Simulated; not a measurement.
# Y on Al(100): change of the work function, part 3 of 5

Wanted: Δφ(θ) for Y/Al(100), starting from the hollow site.

Plane-wave DFT, PBE, built-in PAW (the session's first sound run).

So far, work function, upper face (eV): step 2 (the clean slab) 4.32; step 3 (37 atoms, coverage 0.111 ML, cell 3x3) 2.70.

**4. The covered slab, k-mesh 5×5×1, coverage 0.25 ML**

System of this step: YAl16 (Y/Al(100)). The cell holds 17 atoms: 16 Al and 1 Y. Its edges and angles: a = 5.728 Å, b = 5.728 Å, c = 26.768 Å, α = 90.0°, β = 90.0°, γ = 90.0°. Vacuum lies along c.

Another coverage, to see how the dipoles act on each other as their distance changes.

input.yaml reads:

```yaml
crystal:
  lattice:
    - [5.7275649276, 0.0, 0.0]
    - [0.0, 5.7275649276, 0.0]
    - [0.0, 0.0, 26.7678114554]
  atoms:
    - { symbol: Al, position: [0.25, 0.25, 0.3362247233] }
    - { symbol: Al, position: [0.0, 0.0, 0.411875286] }
    - { symbol: Al, position: [0.25, 0.25, 0.4905099232] }
    - { symbol: Al, position: [0.0, 0.0, 0.5680704416] }
    - { symbol: Al, position: [0.25, 0.75, 0.3362247233] }
    - { symbol: Al, position: [0.0, 0.5, 0.411875286] }
    - { symbol: Al, position: [0.25, 0.75, 0.4905099232] }
    - { symbol: Al, position: [0.0, 0.5, 0.5680704416] }
    - { symbol: Al, position: [0.75, 0.25, 0.3362247233] }
    - { symbol: Al, position: [0.5, 0.0, 0.411875286] }
    - { symbol: Al, position: [0.75, 0.25, 0.4905099232] }
    - { symbol: Al, position: [0.5, 0.0, 0.5680704416] }
    - { symbol: Al, position: [0.75, 0.75, 0.3362247233] }
    - { symbol: Al, position: [0.5, 0.5, 0.411875286] }
    - { symbol: Al, position: [0.75, 0.75, 0.4905099232] }
    - { symbol: Al, position: [0.5, 0.5, 0.5680704416] }
    - { symbol: "Y", position: [0.25, 0.25, 0.6637752767] }
kpoints:
  mp_grid: { grid: [5, 5, 1] }
hamiltonian:
  xc: pbe
scf:
  occupations: { method: fermi_dirac, width: 0.1 }
  convergence: { dr2_threshold: 1.0e-08 }
efield:
  axis: 3
  dipole_correction: true
  ramp_position: 0.97
  ramp_width: 0.06
relax:
  f_tol: 0.02
  max_steps: 60
  constraints: [{ sites: [0, 1, 4, 5, 8, 9, 12, 13] }]
output:
  bader: true
  dos: { projected: true, e_range: [-8, 4] }
  write_potential: true
  write_density: true
  volumetric_format: npy
  elf: true
```

Launch:

```sh
dft run input.yaml --threads 4 --pin off --max-ram 6144MiB --backend cpu --events-out ev --progress --plain --runs-dir out
```

Numbers of over 12 decimals in the logs are rounded to 6 here.

The program printed:

```text
[...]
Crystal: 17 atoms, lattice volume = 878.118 Å³
Basis set: ecut = 420 eV, 17293 PW (Γ), exchange–correlation on 80×80×360 points (8 copies of the dense FFT grid, shifted against one another)
Bands: 47, of which v1, the nominal top of the filled ones, is band 30 counted from 1 (29 counted from 0)
Symmetry: 8 space group operations
[...]
k-points: 6 of 25
[...]
SCF iter   1: F=—  HF=-12444.083583 eV  |F-HF|=—  |Δ(HF+E_count)|=         —  Δρ=3.76e-3  dr2=4.77e0  ethr=1.77e-3  p=0.289 e·Å  D=5.96e-2 V/Å  ΔV_dip=-1.60 eV  dr2_dipole=2.24e0  V_vac-E_F(+/−)=2.63/4.22 eV  ⟨swp⟩=17.0  Hψ=2077  notcnv=0  defer=1
[...]
SCF iter  10: F=-12443.955937 eV  HF=-12443.955937 eV  |F-HF|=1.32e-9  |Δ(HF+E_count)|=   8.22e-9  Δρ=2.32e-7  dr2=1.47e-9  ethr=1.69e-11  p=0.243 e·Å  D=5.02e-2 V/Å  ΔV_dip=-1.34 eV  dr2_dipole=2.16e-11  V_vac-E_F(+/−)=2.95/4.29 eV  ⟨swp⟩=10.7  Hψ=2141  notcnv=0
SCF 1 converged in 10 iterations: F = -12443.955937 eV  dr2 = 1.47e-9
[...]
relax step   1: F+E_penalty+E_count = -12443.95593746 eV  Δ(F+E_penalty+E_count) = +0.000e0 eV  max|allowed force component| = 1.721e0 eV/Å  Δτ_max = 0.0000 Å  (10 SCF iters, accepted)
[...]
SCF iter   1: F=—  HF=-12444.318131 eV  |F-HF|=—  |Δ(HF+E_count)|=         —  Δρ=3.27e-3  dr2=5.71e-1  ethr=8.09e-4  p=0.243 e·Å  D=5.02e-2 V/Å  ΔV_dip=-1.34 eV  dr2_dipole=1.18e-1  V_vac-E_F(+/−)=2.97/4.32 eV  ⟨swp⟩=1.0  Hψ=1054  notcnv=0
[...]
eigensolver tolerance schedule calibrated: the retry pair's looser diagonalisation under-reported the residual by θ = 0.16 (0.28/decade); ethr = c·dr2/N_el runs at the constant in force after the calibration composes with the one it found (an armed cap, an earlier calibration), c = 1.3e-2
[...]
SCF iter   2: F=—  HF=-12444.273761 eV  |F-HF|=—  |Δ(HF+E_count)|=   4.44e-2  Δρ=1.15e-3  dr2=8.56e-2  ethr=1.23e-4  p=0.268 e·Å  D=5.52e-2 V/Å  ΔV_dip=-1.48 eV  dr2_dipole=2.36e-2  V_vac-E_F(+/−)=2.79/4.27 eV  ⟨swp⟩=2.5  Hψ=566  notcnv=0
[...]
SCF iter   9: F=-12444.272166 eV  HF=-12444.272166 eV  |F-HF|=3.37e-9  |Δ(HF+E_count)|=   5.59e-8  Δρ=3.07e-7  dr2=2.24e-9  ethr=2.15e-12  p=0.270 e·Å  D=5.57e-2 V/Å  ΔV_dip=-1.49 eV  dr2_dipole=1.85e-11  V_vac-E_F(+/−)=2.78/4.27 eV  ⟨swp⟩=10.7  Hψ=1899  notcnv=0
SCF 2 converged in 9 iterations: F = -12444.272166 eV  dr2 = 2.24e-9
relax step   2: F+E_penalty+E_count = -12444.27216615 eV  Δ(F+E_penalty+E_count) = -3.162e-1 eV  max|allowed force component| = 1.028e0 eV/Å  Δτ_max = 0.1949 Å  (9 SCF iters, accepted)
[...]
SCF iter   9: F=-12444.379470 eV  HF=-12444.379470 eV  |F-HF|=2.94e-9  |Δ(HF+E_count)|=   5.82e-8  Δρ=3.42e-7  dr2=3.22e-9  ethr=2.12e-12  p=0.301 e·Å  D=6.20e-2 V/Å  ΔV_dip=-1.66 eV  dr2_dipole=1.03e-10  V_vac-E_F(+/−)=2.61/4.26 eV  ⟨swp⟩=11.0  Hψ=1923  notcnv=0
SCF 3 converged in 9 iterations: F = -12444.379470 eV  dr2 = 3.22e-9
relax step   3: F+E_penalty+E_count = -12444.37947046 eV  Δ(F+E_penalty+E_count) = -1.073e-1 eV  max|allowed force component| = 9.247e-2 eV/Å  Δτ_max = 0.1948 Å  (9 SCF iters, accepted)
[...]
relax step   4: F+E_penalty+E_count = -12444.38964718 eV  Δ(F+E_penalty+E_count) = -1.018e-2 eV  max|allowed force component| = 3.540e-2 eV/Å  Δτ_max = 0.0653 Å  (9 SCF iters, accepted)
SCF iter   1: F=—  HF=-12444.391875 eV  |F-HF|=—  |Δ(HF+E_count)|=         —  Δρ=4.14e-4  dr2=2.47e-2  ethr=6.68e-4  p=0.304 e·Å  D=6.26e-2 V/Å  ΔV_dip=-1.68 eV  dr2_dipole=8.29e-3  V_vac-E_F(+/−)=2.60/4.28 eV  ⟨swp⟩=2.7  Hψ=536  notcnv=0
[...]
SCF iter   8: F=-12444.391433 eV  HF=-12444.391433 eV  |F-HF|=1.25e-9  |Δ(HF+E_count)|=   1.57e-8  Δρ=2.10e-7  dr2=1.31e-9  ethr=1.69e-11  p=0.304 e·Å  D=6.26e-2 V/Å  ΔV_dip=-1.68 eV  dr2_dipole=8.05e-11  V_vac-E_F(+/−)=2.59/4.27 eV  ⟨swp⟩=10.3  Hψ=1799  notcnv=0
SCF 5 converged in 8 iterations: F = -12444.391433 eV  dr2 = 1.31e-9
relax step   5: F+E_penalty+E_count = -12444.39143268 eV  Δ(F+E_penalty+E_count) = -1.786e-3 eV  max|allowed force component| = 1.377e-2 eV/Å  Δτ_max = 0.0203 Å  (8 SCF iters, accepted)
[...]
WARN: The input density's exchange-correlation potential varies sharply where the density is thin. Do not read a vacuum level from v_tot or v_xc, or from such a field of the output density. On a cell that repeats whose density bears no net charge and no dipole along the vacuum's axis use v_es (v_loc + v_h of the components); under efield.dipole_correction with no amplitude use v_es + v_field, which holds any external [...]
SCF converged after 8 iterations
Free energy (F): -12444.391433 eV
[...]
Internal energy: -12444.118636 eV  (E = F + TS)
E sigma→0 (E₀):  -12444.255035 eV
Entropy (-TS):   -0.272796 eV (-16.047 meV/atom)
Fermi energy:    0.555908 eV
Dipole field:    D = 0.062632 V/Å  (p = 0.303938 e·Å, saw-weighted, corrected)
Work function:   Φ+ = 2.5930 eV   Φ− = 4.2695 eV
[...]
--- Forces (eV/Å), atoms counted from 1 ---
  atom   1  Al    -0.00000000     0.00000000    -0.07036074
  atom   2  Al    -0.02119004    -0.02119004     0.11087088
  atom   3  Al     0.00000000     0.00000000     0.01108692
  atom   4  Al     0.00099882     0.00099882     0.00618511
  atom   5  Al     0.00000000     0.00000000    -0.10531423
  atom   6  Al    -0.02119004     0.02119004     0.11087088
  atom   7  Al     0.00000000     0.00000000    -0.00945438
  atom   8  Al     0.00099882    -0.00099882     0.00618511
  atom   9  Al     0.00000000     0.00000000    -0.10531423
  atom  10  Al     0.02119004    -0.02119004     0.11087088
  atom  11  Al    -0.00000000     0.00000000    -0.00945438
  atom  12  Al    -0.00099882     0.00099882     0.00618511
  atom  13  Al     0.00000000     0.00000000    -0.15728345
  atom  14  Al     0.02119004     0.02119004     0.11087088
  atom  15  Al    -0.00000000     0.00000000    -0.01377042
  atom  16  Al    -0.00099882    -0.00099882     0.00618511
  atom  17  Y     -0.00000000     0.00000000    -0.00833169
  max |Σ_I F_I| component: 2.74e-5 eV/Å
--- Band table (eV; the first three rows and the last of 6) ---
  k-point 0: bands = [... 26 lower, -0.4854, -0.0199, -0.0199, 0.1265, 0.1813, 0.2938, 0.5017, 0.7260, ... 13 higher]
  k-point 1: bands = [... 26 lower, -0.0551, 0.1966, 0.2400, 0.3272, 0.3950, 0.8218, 0.8494, 0.8508, ... 13 higher]
  k-point 2: bands = [... 26 lower, -0.4744, -0.1394, 0.4391, 0.7547, 0.9005, 0.9432, 1.0078, 1.1692, ... 13 higher]
  k-point 5: bands = [... 26 lower, 0.3848, 0.4579, 0.5849, 0.7354, 1.0145, 1.1654, 1.4199, 1.4666, ... 13 higher]
--- Relaxed structure (5 steps of the walk, 5 accepted, 0 SCFs on fresh bases) ---
  F+E_penalty+E_count = -12444.39143268 eV   max|allowed force component| = 1.377e-2 eV/Å
  atoms:
    - { symbol: Al, position: [0.250000, 0.250000, 0.336225] }
    - { symbol: Al, position: [0.0, 0.0, 0.411875] }
    - { symbol: Al, position: [0.250000, 0.250000, 0.492284] }
    - { symbol: Al, position: [-0.0042532, -0.0042532, 0.568198] }
    - { symbol: Al, position: [0.250000, 0.750000, 0.336225] }
    - { symbol: Al, position: [0.0, 0.500000, 0.411875] }
    - { symbol: Al, position: [0.250000, 0.750000, 0.490651] }
    - { symbol: Al, position: [-0.0042532, 0.504253, 0.568198] }
    - { symbol: Al, position: [0.750000, 0.250000, 0.336225] }
    - { symbol: Al, position: [0.500000, 0.0, 0.411875] }
    - { symbol: Al, position: [0.750000, 0.250000, 0.490651] }
    - { symbol: Al, position: [0.504253, -0.0042532, 0.568198] }
    - { symbol: Al, position: [0.750000, 0.750000, 0.336225] }
    - { symbol: Al, position: [0.500000, 0.500000, 0.411875] }
    - { symbol: Al, position: [0.750000, 0.750000, 0.491648] }
    - { symbol: Al, position: [0.504253, 0.504253, 0.568198] }
    - { symbol: Y, position: [0.250000, 0.250000, 0.647256] }
--- Bader charges: 17 sites ---
  site symbol  charge [e]  shift [e]
     0     Al      0.0239     0.0000
     1     Al     -0.0040     0.0000
     2     Al     -0.0509     0.0000
     3     Al     -0.2056     0.0000
     4     Al      0.0166     0.0000
     5     Al     -0.0040     0.0000
     6     Al     -0.0584     0.0000
     7     Al     -0.2056     0.0000
     8     Al      0.0166     0.0000
     9     Al     -0.0040     0.0000
    10     Al     -0.0584     0.0000
    11     Al     -0.2056     0.0000
    12     Al     -0.0025     0.0000
    13     Al     -0.0040     0.0000
    14     Al      0.0440     0.0000
    15     Al     -0.2056     0.0000
    16      Y      0.9072     0.0000
  estimated error of the sums over rays = 2.9e-4 e
```

Run time: 1.8 min. Hardware: 4 threads of AMD EPYC 7R43, shared host; peak memory 1.3 GiB.

Relaxation path:

| step | energy less that of the first step (eV) | largest force component (eV/Å) |
| --- | --- | --- |
| 1 | 0.0000 | 1.7208 |
| 2 | -0.3162 | 1.0277 |
| 3 | -0.4235 | 0.0925 |
| 4 | -0.4337 | 0.0354 |
| 5 | -0.4355 | 0.0138 |

Forces are held to the 8 operations that the run works with; a distortion that breaks them can't arise in this run.

The atoms that moved most (Å):

| atom | dx | dy | dz | length |
| --- | --- | --- | --- | --- |
| Y17 | 0.000 | 0.000 | -0.442 | 0.442 |
| Al3 | 0.000 | 0.000 | 0.047 | 0.047 |
| Al4 | -0.024 | -0.024 | 0.003 | 0.035 |
| Al8 | -0.024 | 0.024 | 0.003 | 0.035 |
| Al12 | 0.024 | -0.024 | 0.003 | 0.035 |
| Al16 | 0.024 | 0.024 | 0.003 | 0.035 |
| Al15 | 0.000 | 0.000 | 0.030 | 0.030 |

The relaxed structure:

```xyz
17
Lattice="5.7276 0.0000 0.0000 0.0000 5.7276 0.0000 0.0000 0.0000 26.7678" Properties=species:S:1:pos:R:3
Al    1.4319    1.4319    9.0000
Al    0.0000    0.0000   11.0250
Al    1.4319    1.4319   13.1774
Al   -0.0244   -0.0244   15.2094
Al    1.4319    4.2957    9.0000
Al    0.0000    2.8638   11.0250
Al    1.4319    4.2957   13.1336
Al   -0.0244    2.8881   15.2094
Al    4.2957    1.4319    9.0000
Al    2.8638    0.0000   11.0250
Al    4.2957    1.4319   13.1336
Al    2.8881   -0.0244   15.2094
Al    4.2957    4.2957    9.0000
Al    2.8638    2.8638   11.0250
Al    4.2957    4.2957   13.1603
Al    2.8881    2.8881   15.2094
Y     1.4319    1.4319   17.3256
```

This step gave:

* energy at zero smearing: -12444.2550 eV
* work function, upper face: 2.593 eV
* work function, lower face: 4.270 eV
* dipole along the normal: 0.3039 e·Å
* step between the vacuum levels: -1.677 eV

The density of states has structure finer than the step of the table below, so its rows give means over 0.5 eV, whole bins alone (the curve runs from -8 to 1.98 eV). Peaks (eV: height): -2.77: 17.6, -0.96: 18.1, 0.24: 20.4, 1.02: 45.1, 1.20: 18.4, 1.29: 20.2, 1.80: 27.6.

Table of density of states by energy, zero at the Fermi level; means over each step:

| energy (eV) | density of states (states/eV a cell) |
| --- | --- |
| -7.5 | 3.72 |
| -7.0 | 2.84 |
| -6.5 | 3.97 |
| -6.0 | 5.78 |
| -5.5 | 3.82 |
| -5.0 | 3.65 |
| -4.5 | 5.68 |
| -4.0 | 6.89 |
| -3.5 | 5.00 |
| -3.0 | 6.81 |
| -2.5 | 5.58 |
| -2.0 | 8.02 |
| -1.5 | 8.55 |
| -1.0 | 6.14 |
| -0.5 | 10.5 |
| 0.0 | 8.53 |
| 0.5 | 11.8 |
| 1.0 | 12.3 |
| 1.5 | 9.79 |

Projected DOS per atom over height of the atomic layer and energy from the Fermi level. Layers: Al4 Al4 Al4 Al4 Y from below.

Ten even steps from '_' (0.03 states/eV) to '@' (4.30 states/eV), each cell a mean:
```
________==
..______@@
________@@
........##
________==
..____..::
________..
________..
..........
..____..__
..____..__
__________
__________
__________
__________
__________
__________
__________
__________
__________
__________
__________
```
Columns: height of the atomic layer (Å) from 9 to 17.3; rows upwards: energy from the Fermi level (eV) from -7.96 to 1.95.

Electrostatic potential energy in the ca plane at fractional y = 0.250, with atoms of Al and Y within 0.2 Å of it. With pseudopotentials it is smooth inside the atoms' cores, unlike the true potential.

Values in eV, 8 rows by 16 columns, each cell a mean:
```
 -6  -5   1   1  -5  -6   1   2   3   2   2   3   3   4   4   4
-13 -12   1   1 -12 -12   0   3   4   4   3   3   4   4   4   4
-13 -12   1   1 -12 -13   1   3   4   4   3   3   4   4   4   4
 -3  -2   0   1  -2  -2   1   1   2   0   2   3   3   4   4   4
 -6  -5   1   1  -4  -6   1   1  -7 -13  -2   2   3   4   4   4
-13 -12   1   1 -12 -13   0   1 -17 -20  -8   2   3   4   4   4
-13 -12   1   1 -12 -13   0   1 -15 -20  -7   2   3   4   4   4
 -3  -2   0   1  -2  -3   1   1  -3  -8  -1   2   3   4   4   4
```
Columns run along c (16.0 Å, from fractional 0.31 to 0.91 of the cell; values clipped at the 3rd and 97th percentile), rows up along a (5.7 Å). Atoms in or near the plane, at fractional coordinates: Al at (0.34, 0.25), Al at (0.49, 0.25), Al at (0.34, 0.75), Al at (0.49, 0.75), Y at (0.65, 0.25).

ELF in the ca plane at fractional y = 0.250, with atoms of Al and Y within 0.2 Å of it. It is the smooth field of the valence electrons, not physical close to the nuclei.

Ten even steps from '0' (0.00) to '9' (0.83), each cell a mean:
```
89987677766677776666776420001123221100000000
98667655556765577544554321111122111000000000
72114543345621136533222211111111100000000000
52413532235512115532211111111111000000000000
72114543345621136533322211111111100000000000
97667665556765577555554321111122111000000000
89887677766677776666776410001123221100000000
89877777766677776667875211100123432210000000
99877666656677776666763246631123443211000000
85336654445752256544432699982113454321000000
62313543235611115533213997994112454321000000
62313543235611115533213997994112454321000000
95236654445752256544432699982113454321000000
99877666656677777666763246631123443211000000
89877777766677776667875210000123432210000000
```
Columns run along c (16.0 Å, from fractional 0.31 to 0.91 of the cell), rows up along a (5.7 Å). Atoms in or near the plane, at fractional coordinates: Al at (0.34, 0.25), Al at (0.49, 0.25), Al at (0.34, 0.75), Al at (0.49, 0.75), Y at (0.65, 0.25).

Valence density in the ca plane at fractional y = 0.250, with atoms of Al and Y within 0.2 Å of it. It is the smooth field of the valence electrons, not physical close to the nuclei.

Ten steps, logarithmic in the rise over the least value, from '0' (0.0 e/Å³) to '9' (3.5 e/Å³), each cell a mean:
```
33444334333344443333333221110000000000000000
33344333333443344333322211000000000000000000
33233333333432234332222110000000000000000000
32223333333332233332221110000000000000000000
33233333333432234332222110000000000000000000
33344333333443344333332211000000000000000000
33444334333344443333333221110000000000000000
33444344433334443334433333221000000000000000
34444333333344443333334466642100000000000000
33334333333433334333334789863100000000000000
32223333333332233333335899984210000000000000
32223333333332233333335899984210000000000000
33334333333433334333334789863100000000000000
34444333333344443333334456542100000000000000
33444344433334443334433333211000000000000000
```
Columns run along c (16.0 Å, from fractional 0.31 to 0.91 of the cell), rows up along a (5.7 Å). Atoms in or near the plane, at fractional coordinates: Al at (0.34, 0.25), Al at (0.49, 0.25), Al at (0.34, 0.75), Al at (0.49, 0.75), Y at (0.65, 0.25).

The relaxation took 5 steps and lowered the energy by 0.44 eV; the largest force on the free atoms ends at 0.014 eV/Å.

By hand: a sheet of dipoles makes a step −p/(ε₀A) in the electron's potential. With e/ε₀ = 180.95 V·Å, p = 0.3039 e·Å and A = 32.80 Å², that is −180.95 × (0.3039) / 32.80 = -1.677 eV, and the two vacuum levels of the run differ by -1.677 eV.

The covered face has 2.59 eV, -1.72 eV against the clean one; the bare back face has moved by -0.06 eV, a measure of how thin the slab is.

**5. The covered slab, k-mesh 5×5×1, coverage 0.5 ML**

System of this step: YAl8 (Y/Al(100)). The cell holds 18 atoms: 16 Al and 2 Y. Cell: a = 5.728 Å, b = 5.728 Å, c = 26.768 Å, α = 90.0°, β = 90.0°, γ = 90.0°. Vacuum lies along c.

Another coverage, to see how the dipoles act on each other as their distance changes.

Edit input.yaml of step 4 so:

```diff
@@ -23,2 +23,3 @@
     - { symbol: "Y", position: [0.25, 0.25, 0.6637752767] }
+    - { symbol: "Y", position: [0.75, 0.75, 0.6637752767] }
 kpoints:
@@ -45,2 +46 @@
   volumetric_format: npy
-  elf: true
```

The program printed:

```text
[...]
Crystal: 18 atoms, lattice volume = 878.118 Å³
Basis set: ecut = 420 eV, 17293 PW (Γ), exchange–correlation on 80×80×360 points (8 copies of the dense FFT grid, shifted against one another)
Bands: 53, of which v1, the nominal top of the filled ones, is band 35 counted from 1 (34 counted from 0)
Symmetry: 16 space group operations
[...]
2     Al      0.0001     0.0000
     3     Al     -0.3449     0.0000
     4     Al      0.0026     0.0000
     5     Al     -0.0116     0.0000
     6     Al     -0.0910     0.0000
     7     Al     -0.3449     0.0000
[...]
14     Al      0.0001     0.0000
    15     Al     -0.3449     0.0000
    16      Y      0.7806     0.0000
    17      Y      0.7806     0.0000
  estimated error of the sums over rays = 3.4e-4 e
[key lines of the parts left out:]
SCF converged after 8 iterations
Free energy (F): -16293.848080 eV
Fermi energy:    0.835352 eV
Dipole field:    D = 0.040350 V/Å  (p = 0.195809 e·Å, saw-weighted, corrected)
Work function:   Φ+ = 3.2333 eV   Φ− = 4.3134 eV
```

Elapsed: 95 s, on 4 threads; peak memory 1.4 GiB.

Step by step:

| step | energy less that of the first step (eV) | largest force component (eV/Å) |
| --- | --- | --- |
| 1 | 0.0000 | 1.0092 |
| 2 | -0.2999 | 0.2255 |
| 3 | -0.3134 | 0.0823 |
| 4 | -0.3157 | 0.0134 |

The run keeps the 16 symmetry operations that it works with, so distortions that break them were not tested.

The atoms that moved most (Å):

| atom | dx | dy | dz | length |
| --- | --- | --- | --- | --- |
| Y18 | 0.000 | 0.000 | -0.260 | 0.260 |
| Y17 | 0.000 | 0.000 | -0.260 | 0.260 |
| Al3 | 0.000 | 0.000 | 0.033 | 0.033 |
| Al15 | 0.000 | 0.000 | 0.033 | 0.033 |
| Al11 | 0.000 | 0.000 | 0.026 | 0.026 |
| Al7 | 0.000 | 0.000 | 0.026 | 0.026 |
| Al12 | 0.000 | 0.000 | 0.015 | 0.015 |
| Al16 | 0.000 | 0.000 | 0.015 | 0.015 |

The relaxation took 4 steps and lowered the energy by 0.32 eV; the largest force on the free atoms ends at 0.013 eV/Å.

The covered face has 3.23 eV, -1.08 eV against the clean one; the bare back face has moved by -0.02 eV, a measure of how thin the slab is.

**6. Work function against coverage**

This step: plane-wave DFT, PBE, built-in PAW; work function against coverage.

The runs are now put side by side.

This step gave:

```yaml
work_function_of_the_clean_face: 4.315 eV
largest_change_of_the_work_function: -1.722 eV
```

The work function of the covered face by coverage:

| coverage (adsorbates/nm²) | work function of the covered face (eV) |
| --- | --- |
| 0.00 | 4.32 |
| 1.35 | 2.70 |
| 3.05 | 2.59 |
| 6.10 | 3.23 |

The dipole per adsorbate comes from the change of the cell's dipole. Coverage, by row:

| coverage (1/nm²) | coverage (ML) | work function (eV) | change (eV) | dipole per adsorbate, positive end outwards (debye) | mean height of the added atoms over the highest substrate atom (Å) |
| --- | --- | --- | --- | --- | --- |
| 1.355 | 0.1111 | 2.699 | -1.616 | 3.132 | 1.993 |
| 3.048 | 0.25 | 2.593 | -1.722 | 1.446 | 2.116 |
| 6.097 | 0.5 | 3.233 | -1.082 | 0.463 | 2.286 |

(Part 3 of 5 ends here.)

[Logs are printed without paths, hosts, clocks, repeated set-up lines and the standing remarks that a program may print on its own settings, such as how far it seeks lower states.]

[Hosts, paths, dates, database ids (printed as entryN), source tags and the programs' standing remarks are cut or masked in the printed files.]

[Maps of the electrostatic potential energy from the program leave out the sawtooth potential of an applied field or a dipole correction, so their vacuum need not be flat; planar profiles and work functions include it.]

[The density of states shown here was stored with 400 of the rows of the run's finer table, so its peaks can read low, often by over a quarter, or be missed, and its means over a window can be off by a tenth or more.]
